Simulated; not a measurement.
# Dielectric response of AlP (110) films, part 5 of 5

How well do thin zincblende AlP (110) films screen a perpendicular field?

Plane-wave DFT, PBE, built-in PAW (the session's first sound run).

So far. Step 26 (The bulk crystal): The gap is 1.58 eV. Step 27 (Band edges against the vacuum, levels PBE): The program warns that the averaged potential varies by 0.08 eV in the slab's middle, which these edges carry as an error.

### Step 28. The bulk with HSE06, k-mesh 6×6×6

This step: plane-wave DFT, HSE06, built-in PAW.

System of this step: zincblende AlP. It takes space group F-43m (No. 216, cubic). The conventional cell has a = 5.460 Å, b = 5.460 Å, c = 5.460 Å, α = 90.00°, β = 90.00°, γ = 90.00°. Nearest to Al lie 4 P at 2.36 Å. Nearest to P lie 4 Al at 2.36 Å. Farther neighbours are not listed.

A hybrid functional removes part of the gap error, and is affordable in the small bulk cell.

input.yaml reads:

```yaml
crystal:
  lattice:
    - [0.0, 2.73, 2.73]
    - [2.73, 0.0, 2.73]
    - [2.73, 2.73, 0.0]
  atoms:
    - { symbol: Al, position: [0.0, 0.0, 0.0] }
    - { symbol: P, position: [0.25, 0.25, 0.25] }
kpoints:
  mp_grid: { grid: [6, 6, 6] }
hamiltonian:
  xc: hse06
scf:
  occupations: { method: fixed }
  convergence: { dr2_threshold: 1.0e-08 }
output:
  eigenvalues: true
checkpoint:
  write: bulk-hse.run
  compress: false
  write_wavefunctions: false
```

Launch:

```sh
$ dft run input.yaml --threads 4 --pin off --max-ram 12288MiB --backend cpu --events-out ev --progress --plain --runs-dir out
```

Numbers of over 12 decimals in the logs are rounded to 6 here.

The log of the run:

```text
[...]
davidson cushion auto → on  (no smearing: the cushion is to keep the highest requested band from converging to the state above it; pin scf.eigensolver.cushion to override)
Crystal: 2 atoms, lattice volume = 40.693 Å³
Basis set: ecut = 420 eV, 821 PW (Γ)
Bands: 8, of which v1, the nominal top of the filled ones, is band 4 counted from 1 (3 counted from 0)
Symmetry: 24 space group operations
[...]
k-points: 16 of 216 (time reversal used)
[...]
SCF iter   1: F=—  HF=-1294.421389 eV  |F-HF|=—  |Δ(HF+E_count)|=         —  Δρ=1.19e-3  dr2=9.97e-4  ethr=1.77e-3  ⟨swp⟩=7.4  Hψ=741  notcnv=0
[...]
SCF iter   2: F=-1294.421411 eV  HF=-1294.421366 eV  |F-HF|=4.49e-5  |Δ(HF+E_count)|=   2.27e-5  Δρ=3.28e-4  dr2=3.56e-5  ethr=4.46e-7  ⟨swp⟩=2.9  Hψ=803  notcnv=0
SCF 1 stopped early in 2 iterations: F = -1294.421411 eV  dr2 = 3.56e-5
[...]
Exchange kernel: α = 0.2500, screened, ω = 0.2079 Å⁻¹, Wigner–Seitz truncation, v(0) = 1046.4395 eV·Å³, q-mesh 6×6×6, nearest image of the exchange supercell L = 23.16 Å, pair-density grid 15×15×15, without the augmentation charges, whose exchange is taken in its separable form by FFT convolution over the k-point mesh (sized by the pseudopotential files, 24×24×24 at the most), smooth part of the exact exchange by density-matrix convolution
Frozen-core exchange: fock
SCF iter   1: F=—  HF=-1295.438619 eV  |F-HF|=—  |Δ(HF+E_count)|=         —  Δρ=2.35e-3  dr2=2.05e-3  ethr=4.45e-6  ⟨swp⟩=6.3  Hψ=705  notcnv=0
[...]
SCF iter   5: F=-1295.439420 eV  HF=-1295.439421 eV  |F-HF|=6.36e-7  |Δ(HF+E_count)|=   2.74e-5  Δρ=6.09e-5  dr2=1.48e-6  ethr=1.20e-8  ⟨swp⟩=4.1  Hψ=513  notcnv=0
SCF 2 stopped early in 5 iterations: F = -1295.439420 eV  dr2 = 1.48e-6
[...]
hybrid outer 1: dexx = +2.283e-3 eV, tail = 3.97e-6 eV
[...]
Frozen-core exchange: fock
SCF iter   1: F=—  HF=-1295.439433 eV  |F-HF|=—  |Δ(HF+E_count)|=         —  Δρ=1.29e-5  dr2=6.89e-8  ethr=2.48e-7  ⟨swp⟩=2.1  Hψ=322  notcnv=0
[...]
SCF iter   2: F=-1295.439433 eV  HF=-1295.439433 eV  |F-HF|=1.46e-10  |Δ(HF+E_count)|=   1.90e-9  Δρ=3.51e-6  dr2=4.60e-9  ethr=2.69e-11  ⟨swp⟩=2.2  Hψ=811  notcnv=0
SCF 3 converged in 2 iterations: F = -1295.439433 eV  dr2 = 4.60e-9
hybrid outer 2: dexx = +2.249e-8 eV, tail = 9.69e-9 eV, Δε = 1.57e-3 eV (about 1.40e-4 eV left of the loop's levels)
hybrid SCF converged: 2 outer / 7 inner (+2 warm-up), last move |dexx| = 2.25e-8 eV, tail = 9.69e-9 eV
[...]
Free energy (F): -1295.439433 eV
Frozen-core exchange: fock
[...]
Internal energy: -1295.439433 eV  (E = F + TS)
E sigma→0 (E₀):  -1295.439433 eV
Fermi energy:    4.572760 eV
[...]
--- Band table (eV; the first three rows and the last of 16) ---
[...]
```

The job ended after 3.4 s (4 threads of Arm Neoverse V2, shared host; peak memory 0.97 GiB).

This step gave:

- gap on the k-mesh: 2.266 eV

The gap is 2.27 eV.

### Step 29. Band edges against the vacuum, levels HSE06

This step: plane-wave DFT, PBE, built-in PAW; band edges against the vacuum, bulk levels by HSE06.

System of this step: AlP (110), 12 units. The cell holds 24 atoms: 12 Al and 12 P. Cell: a = 3.861 Å, b = 5.460 Å, c = 39.234 Å, α = 90.0°, β = 90.0°, γ = 90.0°. It derives from AlP (zincblende AlP). Vacuum lies along c.

The same line-up with the hybrid's levels.

align.yaml reads:

```yaml
surface:
  bulk: { run: bulk.run, levels_from: { run: bulk-hse.run } }
  slab: { run: end12.run, axis: 3 }
  face: plus
  period: 1.9304
```

Launch:

```sh
$ dft align-bands align.yaml -- --threads 4 --pin off
```

The log of the run:

```text
plus face
ionisation energy 6.048 eV
electron affinity 3.783 eV
  bulk: levels by hse06 on the potential of pbe; from 18.65 to 20.58 Å its average varies by 0.0789 eV and climbs by -0.0000; the bulk's density to 1.44 % (its layers are strained against the bulk's: take a thicker slab or side, or run the bulk at their strain)
  vacuum: slopes by 0.0000 eV/Å; line-up 8.4343 eV
  of the bulk's run: of the levels' run: its band edges are its mesh's, and a band can turn off it. A run with kpoints.band_path: { path: [VBM, CBM], npoints: 1 } finds the zone's; its band edges are of a coarser mesh than the slab's or the interface's, whose density can shift them: a run under levels_from is taken as it is
[...]
```

Elapsed: 0.06 s, on 4 threads.

Numbers from this step:

```
ionisation energy : 6.048 eV
electron affinity : 3.783 eV
```

Check by hand: ionisation energy less affinity, 6.05 − (3.78) = 2.27 eV, is the bulk gap at this level.

The program warns that the averaged potential varies by 0.08 eV in the slab's middle, which these edges carry as an error.

### Step 30. A changed input: basis.ecutrho_ratio = 12 and basis.ecutwfc = "550 eV"

This step: plane-wave DFT, PBE, built-in PAW.

System of this step: AlP (110), 5 units. The cell holds 10 atoms: 5 Al and 5 P. Cell: a = 3.861 Å, b = 5.460 Å, c = 25.722 Å, α = 90.0°, β = 90.0°, γ = 90.0°. It derives from AlP (zincblende AlP). Vacuum lies along c.

A run with a changed input: it repeats the earlier run at 0.05 V/Å, 5 units with basis.ecutrho_ratio to 12 and basis.ecutwfc to 550 eV.

input.yaml reads:

```yaml
crystal:
  lattice:
    - [3.86080303, 0.0, 0.0]
    - [0.0, 5.46, 0.0]
    - [0.0, 0.0, 25.7216060506]
  atoms:
    - { symbol: Al, position: [0.5, 0.5536717979, 0.3651336577] }
    - { symbol: P, position: [0.0, 0.7595396469, 0.340475284] }
    - { symbol: Al, position: [0.0, -0.0253419146, 0.4209135684] }
    - { symbol: P, position: [0.5, 0.2282227919, 0.4241783838] }
    - { symbol: Al, position: [0.5, 0.4804843167, 0.5000000053] }
    - { symbol: P, position: [0.0, 0.7373306034, 0.4999999839] }
    - { symbol: Al, position: [0.0, -0.0253418353, 0.5790864488] }
    - { symbol: P, position: [0.5, 0.228222872, 0.5758215917] }
    - { symbol: Al, position: [0.5, 0.5536719105, 0.6348663588] }
    - { symbol: P, position: [0.0, 0.7595398105, 0.6595247176] }
kpoints:
  mp_grid: { grid: [8, 6, 1] }
hamiltonian:
  xc: pbe
scf:
  occupations: { method: fixed }
  convergence: { dr2_threshold: 1.0e-10 }
efield:
  axis: 3
  dipole_correction: true
  ramp_position: 0.97
  ramp_width: 0.06
  amplitude: 0.05
output:
  write_potential: true
  write_density: true
  volumetric_format: npy
basis:
  ecutrho_ratio: 12
  ecutwfc: "550 eV"
```

Launch:

```sh
$ dft run input.yaml --threads 4 --pin off --max-ram 12288MiB --backend cpu --events-out ev --progress --plain --runs-dir out
```

The log of the run:

```text
[...]
Crystal: 10 atoms, lattice volume = 542.211 Å³
Basis set: ecut = 550 eV, 15893 PW (Γ)
Bands: 30, of which v1, the nominal top of the filled ones, is band 20 counted from 1 (19 counted from 0)
Symmetry: 2 space group operations
k-points: 20 of 48 (time reversal used)
[...]
SCF iter   1: F=—  HF=-6472.247982 eV  |F-HF|=—  |Δ(HF+E_count)|=         —  Δρ=2.98e-2  dr2=8.19e0  ethr=3.10e-3  p=0.059 e·Å  D=1.97e-2 V/Å  ΔV_dip=-0.51 eV  dr2_dipole=2.36e-4  V_vac-E_F(+/−)=8.11/7.43 eV  ⟨swp⟩=6.8  Hψ=3139  notcnv=0  defer=152
[...]
SCF iter  13: F=-6469.829270 eV  HF=-6469.829270 eV  |F-HF|=4.46e-11  |Δ(HF+E_count)|=  8.07e-10  Δρ=6.43e-8  dr2=3.46e-11  ethr=1.00e-12  p=0.055 e·Å  D=1.83e-2 V/Å  ΔV_dip=-0.47 eV  dr2_dipole=7.06e-14  V_vac-E_F(+/−)=5.99/5.28 eV  ⟨swp⟩=16.2  Hψ=4373  notcnv=0
SCF 1 converged in 13 iterations: F = -6469.829270 eV  dr2 = 3.46e-11
[...]
SCF converged after 13 iterations
[...]
Free energy (F): -6469.829270 eV
[...]
Internal energy: -6469.829270 eV  (E = F + TS)
E sigma→0 (E₀):  -6469.829270 eV
Fermi energy:    -1.615526 eV
Dipole field:    D = 0.018275 V/Å  (p = 0.054761 e·Å, saw-weighted, corrected)
Work function:   not extracted (applied field tilts the vacuum); planar V_es + V_field profile in the machine report
[...]
--- Band table (eV; the first three rows and the last of 20) ---
  k-point 0: bands = [... 16 lower, -2.0088, -1.8930, -1.8858, -1.6155, 0.1673, 0.8686, 0.8811, 1.5262, ... 6 higher]
  k-point 1: bands = [... 16 lower, -2.1292, -1.9740, -1.8518, -1.7992, 0.3058, 0.9854, 1.1244, 1.5885, ... 6 higher]
  k-point 2: bands = [... 16 lower, -2.2138, -2.1858, -2.1420, -1.8397, 0.6552, 1.1512, 1.3004, 1.5107, ... 6 higher]
  k-point 19: bands = [... 16 lower, -2.9333, -2.6909, -2.0377, -1.8871, 0.3821, 1.0720, 1.7763, 2.1187, ... 6 higher]
```

The job ended after 18 s (4 threads; peak memory 2.1 GiB).

This step gave:

* gap on the k-mesh: 0.9868 eV
* dipole along the normal: 0.05476 e·Å

```tsv
quantity	this run	earlier run	difference
dipole along the normal (e·Å)	0.05476	0.05476	-4.3e-7
gap on the k-mesh (eV)	0.9868	0.9868	-1.3e-5
```

Nothing in the table moves by 0.01 in its unit (for the dipole 0.5 % and 5e-5 e·Å).

### Step 31. The same run with other settings

This step: plane-wave DFT, PBE, built-in PAW, but for the change named below.

Another changed input: it repeats the earlier run at 0.05 V/Å, 5 units with scf.mixing.preconditioner to resta and hamiltonian.dispersion to d4.

Edit input.yaml of step 30 so:

```diff
@@ -20,2 +20,3 @@
   xc: pbe
+  dispersion: d4
 scf:
@@ -23,2 +24,3 @@
   convergence: { dr2_threshold: 1.0e-10 }
+  mixing: { preconditioner: resta }
 efield:
@@ -33,4 +35 @@
   volumetric_format: npy
-basis:
-  ecutrho_ratio: 12
-  ecutwfc: "550 eV"
```

The log of the run:

```text
[...]
Crystal: 10 atoms, lattice volume = 542.211 Å³
Basis set: ecut = 420 eV, 10639 PW (Γ)
Bands: 30, of which v1, the nominal top of the filled ones, is band 20 counted from 1 (19 counted from 0)
Symmetry: 2 space group operations
k-points: 20 of 48 (time reversal used)
[...]
SCF iter   1: F=—  HF=-6474.802005 eV  |F-HF|=—  |Δ(HF+E_count)|=         —  Δρ=2.98e-2  dr2=8.19e0  ethr=3.10e-3  p=0.059 e·Å  D=1.97e-2 V/Å  ΔV_dip=-0.51 eV  dr2_dipole=2.39e-4  V_vac-E_F(+/−)=8.10/7.43 eV  ⟨swp⟩=6.8  Hψ=3107  notcnv=0  defer=153
[...]
SCF iter  13: F=-6472.382914 eV  HF=-6472.382914 eV  |F-HF|=5.55e-11  |Δ(HF+E_count)|=  8.68e-10  Δρ=7.37e-8  dr2=4.46e-11  ethr=1.00e-12  p=0.055 e·Å  D=1.83e-2 V/Å  ΔV_dip=-0.47 eV  dr2_dipole=9.79e-14  V_vac-E_F(+/−)=5.99/5.28 eV  ⟨swp⟩=15.9  Hψ=4384  notcnv=0
SCF 1 converged in 13 iterations: F = -6472.382914 eV  dr2 = 4.46e-11
[...]
SCF converged after 13 iterations
[...]
Free energy (F): -6472.382914 eV
[...]
Internal energy: -6472.382914 eV  (E = F + TS)
E sigma→0 (E₀):  -6472.382914 eV
Fermi energy:    -1.615472 eV
Dipole field:    D = 0.018276 V/Å  (p = 0.054762 e·Å, saw-weighted, corrected)
Work function:   not extracted (applied field tilts the vacuum); planar V_es + V_field profile in the machine report
[...]
--- Band table (eV; the first three rows and the last of 20) ---
  k-point 0: bands = [... 16 lower, -2.0088, -1.8930, -1.8857, -1.6155, 0.1674, 0.8687, 0.8812, 1.5263, ... 6 higher]
  k-point 1: bands = [... 16 lower, -2.1291, -1.9740, -1.8517, -1.7991, 0.3059, 0.9854, 1.1244, 1.5886, ... 6 higher]
  k-point 2: bands = [... 16 lower, -2.2138, -2.1857, -2.1420, -1.8396, 0.6553, 1.1513, 1.3005, 1.5107, ... 6 higher]
  k-point 19: bands = [... 16 lower, -2.9332, -2.6908, -2.0377, -1.8870, 0.3822, 1.0721, 1.7763, 2.1187, ... 6 higher]
```

The job ended after 11 s (4 threads; peak memory 0.94 GiB; 43 s of CPU time).

```tsv
quantity	this run	earlier run	difference
dipole along the normal (e·Å)	0.05476	0.05476	0
gap on the k-mesh (eV)	0.9868	0.9868	0
```

Nothing in the table moves by 0.01 in its unit (for the dipole 0.5 % and 5e-5 e·Å).

### Step 32. What came out

| Property | Result |
| --- | --- |
| electronic ε from the thickness series | 8.17 |
| static ε from the thickness series | 10.3 |
| local electronic ε, middle of 12 units | 8.21 |
| ionisation energy, levels by PBE | 5.58 eV |
| electron affinity, levels by PBE | 4.00 eV |
| ionisation energy, levels by HSE06 | 6.05 eV |
| electron affinity, levels by HSE06 | 3.78 eV |

In words: The films give an electronic ε of 8.17 and a static ε of 10.3. The slope of the series and the field inside the thickest film give 8.17 and 8.21, in agreement. Ions raise ε from 8.17 to 10.3. The static value rests on two thicknesses alone. HSE06 levels deepen the valence edge by 0.47 eV on the same PBE surface dipole. The alignment warns that the averaged potential still varies by 0.08 eV in the slab's middle, which the band edges carry as an error. The in-plane lattice constants are held at typed bulk values. Semilocal functionals tend to overestimate the electronic ε a little.

[Logs are printed without paths, hosts, clocks, repeated set-up lines and the standing remarks that a program may print on its own settings, such as how far it seeks lower states.]

[Hosts, paths, dates, database ids (printed as entryN), source tags and the programs' standing remarks are cut or masked in the printed files.]

[Maps of the electrostatic potential energy from the program leave out the sawtooth potential of an applied field or a dipole correction, so their vacuum need not be flat; planar profiles and work functions include it.]
